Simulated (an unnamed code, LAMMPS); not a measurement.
# What went wrong? glassy 74SiO2-21Na2O-5TiO2 (mol %) (117 atoms)

Program: the unnamed code. The cell: 29 Si, 16 Na, 2 Ti and 70 O.

input.yaml reads:

```yaml
crystal:
  lattice:
    - [11.77391, 0.0, 0.0]
    - [0.0, 11.77391, 0.0]
    - [0.0, 0.0, 11.77391]
  atoms:
    - { symbol: Si, position: [0.26874, 0.97354, 0.16403] }
    - { symbol: Si, position: [0.57297, 0.56437, 0.39304] }
    - { symbol: Si, position: [0.7811, 0.63945, 0.10448] }
    - { symbol: Si, position: [0.74815, 0.20479, 0.57994] }
    - { symbol: Si, position: [0.79276, 0.46574, 0.51745] }
    - { symbol: Si, position: [0.95432, 0.40158, 0.89542] }
    - { symbol: Si, position: [0.97286, 0.14834, 0.859] }
    - { symbol: Si, position: [0.77723, 0.06798, 0.1793] }
    - { symbol: Si, position: [0.44296, 0.65675, 0.60961] }
    - { symbol: Si, position: [0.06134, 0.28058, 0.35301] }
    - { symbol: Si, position: [0.86422, 0.95274, 0.57708] }
    - { symbol: Si, position: [0.77915, 0.56333, 0.76714] }
    - { symbol: Si, position: [0.53784, 0.48973, 0.79392] }
    - { symbol: Si, position: [0.48984, 0.37678, 0.21993] }
    - { symbol: Si, position: [0.01581, 0.94164, 0.17777] }
    - { symbol: Si, position: [0.52656, 0.9145, 0.60204] }
    - { symbol: Si, position: [0.05315, 0.51096, 0.4648] }
    - { symbol: Si, position: [0.16125, 0.56933, 0.91571] }
    [... 93 atom lines left out ...]
    - { symbol: O, position: [0.51343, 0.06952, 0.33697] }
    - { symbol: O, position: [0.5076, 0.47812, 0.3085] }
    - { symbol: O, position: [0.49576, 0.57933, 0.50789] }
    - { symbol: O, position: [0.02081, 0.87224, 0.29167] }
    - { symbol: O, position: [0.58776, 0.68404, 0.34157] }
    - { symbol: O, position: [0.8307, 0.65592, 0.22596] }
kpoints:
  mp_grid: { grid: [1, 1, 1] }
hamiltonian:
  xc: pbe
scf:
  occupations: { method: fixed }
  max_iter: 60
output:
  forces: true
magnetization:
  spin_polarized: many
```

Command:

```bash
dft run input.yaml --threads 8 --pin off --max-ram 15872MiB --backend cpu --events-out ev --progress --plain --runs-dir out
```

What it wrote:

```text
Error: YAML parse error: error: line 134 column 19: invalid boolean (strict mode expects true/false)
   --> <input>:134:19
    |
132 |   forces: true
133 | magnetization:
134 |   spin_polarized: many
    |                   ^ invalid boolean (strict mode expects true/false)
```

The job ended after 0.02 s (8 threads of AMD EPYC 9R45, shared host; peak memory 0.03 GiB).

**Question.** What is wrong with this input, and how is it mended?

A value that the key doesn't take: magnetization.spin_polarized = "many".

The fix is to take out magnetization.spin_polarized.

The program refused it before any cycle.

[Logs are printed without paths, hosts, clocks, repeated set-up lines and the standing remarks that a program may print on its own settings, such as how far it seeks lower states.]

[Hosts, paths, dates, database ids (printed as entryN), source tags and the programs' standing remarks are cut or masked in the printed files.]
